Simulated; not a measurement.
# Fe(100) / 4 layers MgO / Fe(100) under bias

Aim: the current through Fe(100) / 4 layers MgO / Fe(100) against voltage, with the density solved under bias.

Main program and level: unnamed code; plane-wave DFT, PBE+D3(BJ), PAW files, collinear spin; relaxation of a short slab with its lowest layers held; PAW set soft_1, in the first sound run; inputs show where later runs differ.

### 1. The structure

The cell holds 16 atoms: 8 Fe, 4 O and 4 Mg. Cell: a = 2.866 Å, b = 2.866 Å, c = 34.406 Å, α = 90.0°, β = 90.0°, γ = 90.0°. It derives from MgO and Fe. Vacuum lies along c.

As a file:

```cif
data_structure
_symmetry_space_group_name_H-M 'P 1'
_symmetry_Int_Tables_number 1
_cell_length_a 2.8665
_cell_length_b 2.8665
_cell_length_c 34.4065
_cell_angle_alpha 90.000
_cell_angle_beta 90.000
_cell_angle_gamma 90.000
_cell_volume 282.71
loop_
_atom_site_label
_atom_site_type_symbol
_atom_site_fract_x
_atom_site_fract_y
_atom_site_fract_z
_atom_site_occupancy
Fe1 Fe 0.50000 0.50000 0.17439 1
Fe2 Fe 0.00000 0.00000 0.21604 1
Fe3 Fe 0.50000 0.50000 0.25770 1
Fe4 Fe 0.00000 0.00000 0.29936 1
O5 O 0.00000 0.00000 0.36101 1
Mg6 Mg 0.50000 0.50000 0.36101 1
O7 O 0.50000 0.50000 0.42460 1
Mg8 Mg 0.00000 0.00000 0.42460 1
O9 O 0.00000 0.00000 0.48820 1
Mg10 Mg 0.50000 0.50000 0.48820 1
O11 O 0.50000 0.50000 0.55180 1
Mg12 Mg 0.00000 0.00000 0.55180 1
Fe13 Fe 0.50000 0.50000 0.61345 1
Fe14 Fe 0.00000 0.00000 0.65511 1
Fe15 Fe 0.50000 0.50000 0.69676 1
Fe16 Fe 0.00000 0.00000 0.73842 1
```

### 2. Relaxing the junction's middle

The distances at the junction aren't known in advance. A short slab of four layers a side finds them cheaply; its lowest layers are held. D3(BJ) dispersion is added in case the barrier binds weakly; it also acts between the metal's atoms, where it tends to overbind.

a

The input, input.yaml:

```yaml
crystal:
  lattice:
    - [2.8665, 0.0, 0.0]
    - [0.0, 2.8665, 0.0]
    - [0.0, 0.0, 34.4064525615]
  atoms:
    - { symbol: Fe, position: [0.5, 0.5, 0.1743858943], spin: 3.0 }
    - { symbol: Fe, position: [0.0, 0.0, 0.2160423248], spin: 3.0 }
    - { symbol: Fe, position: [0.5, 0.5, 0.2576987553], spin: 3.0 }
    - { symbol: Fe, position: [0.0, 0.0, 0.2993551858], spin: 3.0 }
    - { symbol: O, position: [0.0, 0.0, 0.3610073107] }
    - { symbol: Mg, position: [0.5, 0.5, 0.3610073107] }
    - { symbol: O, position: [0.5, 0.5, 0.4246047878] }
    - { symbol: Mg, position: [0.0, 0.0, 0.4246047878] }
    - { symbol: O, position: [0.0, 0.0, 0.488202265] }
    - { symbol: Mg, position: [0.5, 0.5, 0.488202265] }
    - { symbol: O, position: [0.5, 0.5, 0.5517997421] }
    - { symbol: Mg, position: [0.0, 0.0, 0.5517997421] }
    - { symbol: Fe, position: [0.5, 0.5, 0.613451867], spin: 3.0 }
    - { symbol: Fe, position: [0.0, 0.0, 0.6551082975], spin: 3.0 }
    - { symbol: Fe, position: [0.5, 0.5, 0.696764728], spin: 3.0 }
    - { symbol: Fe, position: [0.0, 0.0, 0.7384211585], spin: 3.0 }
magnetization:
  spin_polarized: true
kpoints:
  mp_grid: { grid: [9, 9, 1] }
hamiltonian:
  xc: pbe
  dispersion: d3bj
  pseudopotentials: { kind: paw, paw: { folder: soft_1 } }
scf:
  occupations: { method: fermi_dirac, width: 0.1 }
relax:
  f_tol: 0.03
  max_steps: 80
  constraints: [{ sites: [0, 1] }]
output:
  write_potential: true
  write_density: true
  volumetric_format: npy
```

The run is started by

```
> dft run input.yaml --threads 4 --pin off --max-ram 15360MiB --backend cpu --events-out ev --progress --plain --runs-dir out
```

Numbers of over 12 decimals in the logs are rounded to 6 here.

The program printed:

```text
Warning: crystal.symmetry: narrowed to the stabiliser of the relax constraints — unitary ops 16 → 8; lowered at sites 0, 1, 14, 15 (the operations that carried what is held of a site onto what its image site leaves free; the constrained walk keeps no symmetry that its constraints do not admit)
Engine: dft, aarch64-unknown-linux-gnu
Pseudopotentials: kind: paw
Pseudopotential: Fe, paw, valence charge 16, recommended cutoff 420 eV (normal), soft_1/Fe.paw
Pseudopotential: O, paw, valence charge 6, recommended cutoff 420 eV (normal), soft_1/O.paw
Pseudopotential: Mg, paw, valence charge 10, recommended cutoff 420 eV (normal), soft_1/Mg.paw
Functional definition: PBE
  parameter kappa = 0.804
  parameter beta = 0.066725
  exchange = pbe_x(kappa = kappa, mu = beta*pi^2/3)
  correlation = pbe_c(beta = beta)
Crystal: 16 atoms, lattice volume = 282.712 Å³
Basis set: ecut = 420 eV, 5519 PW (Γ), exchange–correlation on 40×40×480 points (8 copies of the dense FFT grid, shifted against one another)
Bands: 130, of which v1, the nominal top of the filled ones, is band 96 counted from 1 (95 counted from 0)
Symmetry: 8 space group operations
k-points: 15 of 81
Non-local potential: Fe, projectors of the file, l = 0: 3, l = 1: 2, l = 2: 3, l = 3: 1
Non-local potential: O, projectors of the file, l = 0: 2, l = 1: 2, l = 2: 1
Non-local potential: Mg, projectors of the file, l = 0: 3, l = 1: 2, l = 2: 1
PAW form: soft (Blöchl's): semilocal exchange-correlation on the pseudo side does not see the compensation charge
PAW one-centre angular grid: Fe, 590 points (default); XC on 64 Gauss nodes
PAW one-centre angular grid: O, 110 points (default); XC on 64 Gauss nodes
PAW one-centre angular grid: Mg, 110 points (default); XC on 64 Gauss nodes
Initial density: superposition of atomic densities (neutral atoms: chi_scale 0, normalization atom)
Starting moments: Σ|m| = 24 μB on 8 of 16 sites
Initial wavefunctions: pseudopotential atomic-orbital guess
Functional: x = pbe(κ = 0.804, μ = 0.219515), c = pbe(β = 0.066725)
SCF iter   1: F=—  HF=-45823.647802 eV  |F-HF|=—  |Δ(HF+E_count)|=         —  Δρ=5.55e-2 (↑4.63e-2 ↓5.55e-2)  dr2=3.80e1  dr2_m=8.53e-1  M=22.724 μB ∫|m|=23.048 μB  β_m=0.30  ethr=3.10e-3  ⟨swp⟩=8.4  Hψ=17351  notcnv=0  defer=189
Mixer restart at iter 1: flushing history
preconditioner: auto → LDOS  [metal: Δε(μ)=0.036 eV  Ē_g=10.162 eV  σ=0.100 eV  W_gap=0.09  n_scr=88 (ndim 8)  ℏωp=21.6 eV  f_vac=0.349  D(μ)=11.00/eV (n_scr^D=96)]
spin=Collinear: LDOS preconditioning applied to the charge; magnetization (m = ρ↑ − ρ↓) channel mixes plain (no charge-response kernel on spin).
SCF iter   2: F=—  HF=-45816.887557 eV  |F-HF|=—  |Δ(HF+E_count)|=    6.76e0  Δρ=2.51e-2 (↑1.92e-2 ↓2.51e-2)  dr2=7.85e0  dr2_m=4.76e-1  M=22.684 μB ∫|m|=23.169 μB  β_m=0.37  ethr=3.10e-3  ⟨swp⟩=2.9  Hψ=6850  notcnv=0  defer=413
SCF iter   3: F=—  HF=-45818.434478 eV  |F-HF|=—  |Δ(HF+E_count)|=    1.55e0  Δρ=1.17e-2 (↑8.04e-3 ↓1.17e-2)  dr2=1.18e0  dr2_m=1.11e-1  M=22.326 μB ∫|m|=23.029 μB  β_m=0.45  ethr=3.10e-3  ⟨swp⟩=2.3  Hψ=6184  notcnv=0  defer=417
SCF iter   4: F=—  HF=-45819.445599 eV  |F-HF|=—  |Δ(HF+E_count)|=    1.01e0  Δρ=4.24e-3 (↑3.92e-3 ↓4.24e-3)  dr2=2.20e-1  dr2_m=2.19e-2  M=21.958 μB ∫|m|=22.855 μB  β_m=0.59  ethr=6.15e-4  ⟨swp⟩=2.4  Hψ=5850  notcnv=0  defer=413
SCF iter   5: F=—  HF=-45819.775341 eV  |F-HF|=—  |Δ(HF+E_count)|=         —  Δρ=5.27e-3 (↑5.27e-3 ↓3.33e-3)  dr2=4.33e-2  dr2_m=4.14e-2  M=21.494 μB ∫|m|=22.506 μB  β_m=0.59  ethr=1.15e-4  ⟨swp⟩=2.3  Hψ=6623  notcnv=0  defer=419
SCF iter   6: F=—  HF=-45819.775617 eV  |F-HF|=—  |Δ(HF+E_count)|=   2.76e-4  Δρ=2.03e-3 (↑1.16e-3 ↓2.03e-3)  dr2=7.75e-3  dr2_m=5.04e-3  M=21.461 μB ∫|m|=22.505 μB  β_m=0.69  ethr=2.25e-5  ⟨swp⟩=2.1  Hψ=6224  notcnv=0  defer=419
SCF iter   7: F=—  HF=-45819.778323 eV  |F-HF|=—  |Δ(HF+E_count)|=   2.71e-3  Δρ=1.82e-3 (↑1.82e-3 ↓9.08e-4)  dr2=9.87e-3  dr2_m=2.34e-3  M=21.429 μB ∫|m|=22.469 μB  β_m=0.58  ethr=4.04e-6  ⟨swp⟩=2.9  Hψ=7686  notcnv=0  defer=417
SCF iter   8: F=—  HF=-45819.774986 eV  |F-HF|=—  |Δ(HF+E_count)|=   3.34e-3  Δρ=2.32e-4 (↑2.20e-4 ↓2.32e-4)  dr2=1.52e-4  dr2_m=1.06e-4  M=21.433 μB ∫|m|=22.475 μB  β_m=0.77  ethr=4.04e-6  ⟨swp⟩=2.1  Hψ=6508  notcnv=0  defer=419
SCF iter   9: F=—  HF=-45819.775069 eV  |F-HF|=—  |Δ(HF+E_count)|=   8.31e-5  Δρ=2.32e-4 (↑2.32e-4 ↓1.09e-4)  dr2=2.68e-4  dr2_m=1.72e-5  M=21.433 μB ∫|m|=22.472 μB  β_m=0.77  ethr=7.91e-8  ⟨swp⟩=3.0  Hψ=8132  notcnv=0  defer=420
SCF iter  10: F=—  HF=-45819.774998 eV  |F-HF|=—  |Δ(HF+E_count)|=   7.07e-5  Δρ=5.16e-5 (↑3.65e-5 ↓5.16e-5)  dr2=1.26e-5  dr2_m=2.35e-6  M=21.433 μB ∫|m|=22.472 μB  β_m=0.74  ethr=7.91e-8  ⟨swp⟩=2.0  Hψ=6713  notcnv=0  defer=420
SCF iter  11: F=—  HF=-45819.774998 eV  |F-HF|=—  |Δ(HF+E_count)|=   2.92e-8  Δρ=5.46e-5 (↑3.43e-5 ↓5.46e-5)  dr2=5.04e-5  dr2_m=9.64e-7  M=21.434 μB ∫|m|=22.473 μB  β_m=0.71  ethr=6.57e-9  ⟨swp⟩=2.5  Hψ=6860  notcnv=0  defer=420
SCF iter  12: F=-45819.774997 eV  HF=-45819.774998 eV  |F-HF|=7.70e-7  |Δ(HF+E_count)|=   4.25e-7  Δρ=1.16e-5 (↑8.10e-6 ↓1.16e-5)  dr2=1.13e-6  dr2_m=1.05e-7  M=21.434 μB ∫|m|=22.472 μB  ethr=6.57e-9  ⟨swp⟩=10.1  Hψ=28793  notcnv=0
WARN: dispersion: an atom stands within reach of a switch of its C6 between two reference coordination numbers of its element: through that C6 alone, e_disp changes by 0.025 eV or more while the distances to its neighbours run over a stretch of 0.05 Å that contains this geometry (sites counted from 0 in the run's list of atoms or, in a supercell that it derives, in that cell's: here a list of 16) — site 0 (Fe): coordination number 5.414 (about 4.92 to 5.90 with every neighbour 0.05 Å farther or nearer), switch near 5.393 between the references 9.138 (weight 0.77) and 1.648 (weight 0.23), e_disp changing by some 0.15 eV; [rest of the remark cut]
SCF 1 converged in 12 iterations: F = -45819.774997 eV  dr2 = 1.13e-6
  greatest PAW one-centre occupation: 1.001 electrons in one spin orbital (limit 2), on the Fe atom at site 3 (counted from 0), in its partial waves of l = 1
relax step   1: F+E_penalty+E_count = -45819.77499698 eV  Δ(F+E_penalty+E_count) = +0.000e0 eV  max|allowed force component| = 4.574e0 eV/Å  Δτ_max = 0.0000 Å  (12 SCF iters, dr2 threshold 2.25e-5 eV, accepted)
Initial density: handed on by an earlier stage of this run
Starting moments: Σ|m| = 24 μB on 8 of 16 sites; this step starts from the density that it was given
Initial wavefunctions: those handed on with the density
iter 1 solved again at ethr=5.22e-4 eV; its pass at ethr=3.10e-3 eV (dr2=1.00e0 eV) is discarded
[...]
SCF iter   5: F=—  HF=-45820.115112 eV  |F-HF|=—  |Δ(HF+E_count)|=   3.66e-7  Δρ=6.07e-6 (↑6.07e-6 ↓4.57e-6)  dr2=1.24e-7  dr2_m=4.15e-8  M=21.129 μB ∫|m|=22.154 μB  β_m=0.51  ethr=1.35e-9  ⟨swp⟩=2.0  Hψ=5081  notcnv=0  defer=454
SCF iter   6: F=—  HF=-45820.115112 eV  |F-HF|=—  |Δ(HF+E_count)|=   5.10e-8  Δρ=3.51e-6 (↑3.51e-6 ↓2.69e-6)  dr2=1.81e-7  dr2_m=1.85e-8  M=21.129 μB ∫|m|=22.154 μB  β_m=0.64  ethr=6.46e-11  ⟨swp⟩=3.1  Hψ=6940  notcnv=0  defer=454
SCF iter   7: F=—  HF=-45820.115112 eV  |F-HF|=—  |Δ(HF+E_count)|=   3.66e-8  Δρ=2.41e-6 (↑2.41e-6 ↓2.04e-6)  dr2=3.77e-8  dr2_m=7.06e-9  M=21.129 μB ∫|m|=22.154 μB  β_m=0.62  ethr=6.46e-11  ⟨swp⟩=2.0  Hψ=4810  notcnv=0  defer=454
SCF iter   8: F=—  HF=-45820.115112 eV  |F-HF|=—  |Δ(HF+E_count)|=   3.30e-9  Δρ=2.52e-6 (↑9.50e-7 ↓2.52e-6)  dr2=1.40e-7  dr2_m=3.73e-9  M=21.129 μB ∫|m|=22.154 μB  β_m=0.63  ethr=1.97e-11  ⟨swp⟩=2.0  Hψ=5595  notcnv=0  defer=454
SCF iter   9: F=-45820.115112 eV  HF=-45820.115112 eV  |F-HF|=2.17e-8  |Δ(HF+E_count)|=   1.08e-9  Δρ=1.06e-6 (↑4.01e-7 ↓1.06e-6)  dr2=2.21e-8  dr2_m=4.97e-10  M=21.129 μB ∫|m|=22.154 μB  ethr=1.97e-11  ⟨swp⟩=7.9  Hψ=21951  notcnv=0
WARN: dispersion: an atom stands within reach of a switch of its C6 between two reference coordination numbers of its element: through that C6 alone, e_disp changes by 0.025 eV or more while the distances to its neighbours run over a stretch of 0.05 Å that contains this geometry (sites counted from 0 in the run's list of atoms or, in a supercell that it derives, in that cell's: here a list of 16) — site 0 (Fe): coordination number 5.338 (about 4.86 to 5.82 with every neighbour 0.05 Å farther or nearer), switch near 5.393 between the references 1.648 (weight 0.96) and 9.138 (weight 0.04), e_disp changing by some 0.15 eV; [rest of the remark cut]
SCF 16 converged in 9 iterations: F = -45820.115112 eV  dr2 = 2.21e-8
relax step  16: F+E_penalty+E_count = -45820.11511221 eV  Δ(F+E_penalty+E_count) = -1.036e-4 eV  max|allowed force component| = 1.924e-2 eV/Å  Δτ_max = 0.0035 Å  (9 SCF iters, accepted)
NSCF: frozen V_eff on 15 k-points
the band table was solved once a step of the walk had ended and its energy, with any forces and stress, was formed, with the checks that follow a solve (20226 applications of the Hamiltonian). They found nothing against the state; the energy, forces and stress were not computed again (output.eigenvalues in the input reference)
WARN: The output density's exchange-correlation potential varies sharply where the density is thin. Do not read a vacuum level from v_tot or v_xc, or from such a field of the output density. On a cell that repeats whose density bears no net charge and no dipole along the vacuum's axis use v_es (v_loc + v_h of the components); under efield.dipole_correction with no amplitude use v_es + v_field, which holds any externa [...]
an SCF from antiferromagnetic starting moments (-3.03, -3.00, -3.00, -3.00, 0.00, 0.00, 0.00, 0.00, 0.00, 0.00, 0.00, 0.00, 3.00, 3.00, 3.00, 3.03 Bohr magnetons, atom by atom) was not made, so that it is not known whether that order lies lower: the deck asks for what bars it, or types moments that do (magnetization.spin_polarized, in the input reference, names some of the keys), or the run goes by scf.lower_state_search: light, the default, which as a rule tries one only behind a close that has lost an order of both signs, or on which an open d or half-filled 4f shell of a PAW file has lost a moment that was set nearer to Hund's than to what is left; [rest of the remark cut]
SCF converged after 9 iterations
Magnetization: 21.1291 μB (106.5646 up, 85.4354 down)
Absolute magnetization: 22.1541 μB (∫|ρ↑−ρ↓|, with the PAW one-centre terms)
Spin contamination: 0.4164 ħ² per cell (⟨S²⟩ above its minimum at these occupations)
Per-site moments (μB) at R_I (Å): [(2.958129, 1.024016), (2.490773, 1.024016), (2.439350, 0.991723), (2.519476, 0.873452), (0.027596, 0.836687), (-0.00426856, 0.836687), (0.000640025, 0.836115), (0.000626249, 0.836115), (0.000641944, 0.836121), (0.000617189, 0.836121), (0.027549, 0.836626), (-0.0042534, 0.836626), (2.525400, 0.872922), (2.434738, 0.993602), (2.486347, 1.027243), (2.966386, 1.027243)]
Free energy (F): -45820.115112 eV
Harris-Foulkes:  -45820.115112 eV  (|F-HF|=2.17e-8)
Internal energy: -45819.743406 eV  (E = F + TS)
E sigma→0 (E₀):  -45819.929259 eV
Entropy (-TS):   -0.371706 eV (-23.232 meV/atom)
Fermi energy:    7.489546 eV
--- Per-component energies (eV) ---
  E_band       = -4534.355251
  E_kinetic    = 3609.089891
  E_local      = -336399.780132  (includes V_loc(G=0)·N_el)
  E_nonlocal   = 3324.395667
  E_hartree    = 164767.827357
  E_xc         = -1279.661503
  E_vxc        = -1641.846841  (∫ρ·V_xc dr)
  E_paw        = -12920.264685  (= ΣΔE_a)
  E_vpaw       = -2961.843661  (= ΣTr[D̂ρ^β])
  E_aug_tail   = -0.005363  (compensation charges beyond the density's cutoff)
  E_ewald      = 133083.500927
  E_disp       = -4.845565  (pairwise vdW)
  E_smearing   = -0.371706  (= −TS)
  E_closure    = -0.000000  (closes the sum)
  Σ components = -45820.115112   (vs F -45820.115112, Δ=0.00e0)
--- Forces (eV/Å), atoms counted from 1 ---
  atom   1  Fe    -0.00000000    -0.00000000    -0.44977665
  atom   2  Fe     0.00000000     0.00000000     0.43976943
  atom   3  Fe     0.00000000    -0.00000000     0.01280801
  atom   4  Fe    -0.00000000     0.00000000    -0.01273160
  atom   5  O     -0.00000000    -0.00000000    -0.00995913
  atom   6  Mg     0.00000000    -0.00000000     0.01820675
  atom   7  O     -0.00000000    -0.00000000    -0.00376488
  atom   8  Mg     0.00000000     0.00000000     0.00656045
  atom   9  O      0.00000000     0.00000000     0.00171554
  atom  10  Mg    -0.00000000     0.00000000    -0.00481435
  atom  11  O      0.00000000    -0.00000000     0.00598241
  atom  12  Mg    -0.00000000     0.00000000    -0.00752880
  atom  13  Fe     0.00000000    -0.00000000     0.01041104
  atom  14  Fe     0.00000000     0.00000000     0.00661064
  atom  15  Fe     0.00000000     0.00000000     0.00567091
  atom  16  Fe    -0.00000000     0.00000000    -0.01923995
  max |Σ_I F_I| component: 8.02e-5 eV/Å
--- Band table (eV; the first three rows and the last of 30) ---
  k-point 0 ↑: bands = [... 92 lower, 5.7514, 5.7514, 5.7714, 5.7714, 5.9512, 5.9561, 6.4643, 6.5075, ... 30 higher]
  k-point 1 ↑: bands = [... 92 lower, 5.8060, 5.8254, 6.0236, 6.0253, 6.0293, 6.0457, 6.3181, 6.3527, ... 30 higher]
  k-point 2 ↑: bands = [... 92 lower, 5.8905, 5.9117, 6.0595, 6.0802, 6.1657, 6.2055, 6.2763, 6.3010, ... 30 higher]
  k-point 14 ↓: bands = [... 92 lower, 9.0274, 9.0489, 9.2969, 9.3006, 9.3319, 9.3347, 9.3861, 9.3997, ... 30 higher]
--- Relaxed structure (16 steps of the walk, 13 accepted, 0 SCFs on fresh bases) ---
  F+E_penalty+E_count = -45820.11511221 eV   max|allowed force component| = 1.924e-2 eV/Å
  atoms:
    - { symbol: Fe, position: [0.5, 0.5, 0.174386] }
    - { symbol: Fe, position: [0.0, 0.0, 0.216042] }
    - { symbol: Fe, position: [0.5, 0.5, 0.259506] }
    - { symbol: Fe, position: [-5.29578122035829e-18, 0, 0.297084] }
    - { symbol: O, position: [-5.551437763608996e-18, 0, 0.358627] }
    - { symbol: Mg, position: [0.5, 0.5, 0.356428] }
    - { symbol: O, position: [0.5, 0.5, 0.420396] }
    - { symbol: Mg, position: [-9.16292456145381e-18, 0, 0.420676] }
    - { symbol: O, position: [-1.1278819130713048e-17, 0.0, 0.483366] }
    - { symbol: Mg, position: [0.5, 0.5, 0.483002] }
    - { symbol: O, position: [0.5, 0.5, 0.545132] }
    - { symbol: Mg, position: [-1.0699786695131412e-17, 0, 0.547212] }
    - { symbol: Fe, position: [0.5, 0.5, 0.606637] }
    - { symbol: Fe, position: [-2.4831326883738622e-17, 0, 0.644460] }
    - { symbol: Fe, position: [0.5, 0.5, 0.687123] }
    - { symbol: Fe, position: [-2.156811847026047e-17, 0, 0.729173] }
```

Wall time 11 min (4 threads of Arm Neoverse V1, shared host); peak memory 1.5 GiB.

The steps of the relaxation:

| step | energy less that of the first step (eV) | largest force component (eV/Å) |
| --- | --- | --- |
| 1 | 0.0000 | 4.5737 |
| 2 | -0.0580 | 1.2894 |
| 3 | -0.1579 | 1.1253 |
| 4 | -0.2908 | 4.2447 |
| 5 | -0.2322 | 0.9820 |
| 6 | -0.2868 | 0.7636 |
| 7 | -0.3082 | 0.6409 |
| 8 | -0.3161 | 0.6094 |
| 9 | -0.3282 | 0.2897 |
| 10 | -0.3311 | 0.2600 |
| 11 | -0.3370 | 0.2549 |
| 12 | -0.3194 | 0.6952 |
| 13 | -0.3386 | 0.1167 |
| 14 | -0.3396 | 0.1372 |
| 15 | -0.3400 | 0.0351 |
| 16 | -0.3401 | 0.0192 |

Relaxation steps 5, 6, 12 were tried and not accepted.

The atoms that moved most (Å):

| atom | dx | dy | dz | length |
| --- | --- | --- | --- | --- |
| Fe14 | 0.000 | 0.000 | -0.366 | 0.366 |
| Fe15 | 0.000 | 0.000 | -0.332 | 0.332 |
| Fe16 | 0.000 | 0.000 | -0.318 | 0.318 |
| Fe13 | 0.000 | 0.000 | -0.234 | 0.234 |
| O11 | 0.000 | 0.000 | -0.229 | 0.229 |
| Mg10 | 0.000 | 0.000 | -0.179 | 0.179 |
| O9 | 0.000 | 0.000 | -0.166 | 0.166 |
| Mg12 | 0.000 | 0.000 | -0.158 | 0.158 |

Numbers from this step:

```
free energy             : -45820.1151 eV
energy at zero smearing : -45819.9293 eV
Fermi energy            : 7.490 eV
total moment            : 21.13 μB
absolute magnetization  : 22.15 μB
```

The largest force component on a free atom ends at 0.019 eV/Å, under the tolerance of 0.03, after 16 steps.

(Continued in part 2 of 3.)

[Logs are printed without paths, hosts, clocks, repeated set-up lines and the standing remarks that a program may print on its own settings, such as how far it seeks lower states.]

[Hosts, paths, dates, database ids (printed as entryN), source tags and the programs' standing remarks are cut or masked in the printed files.]
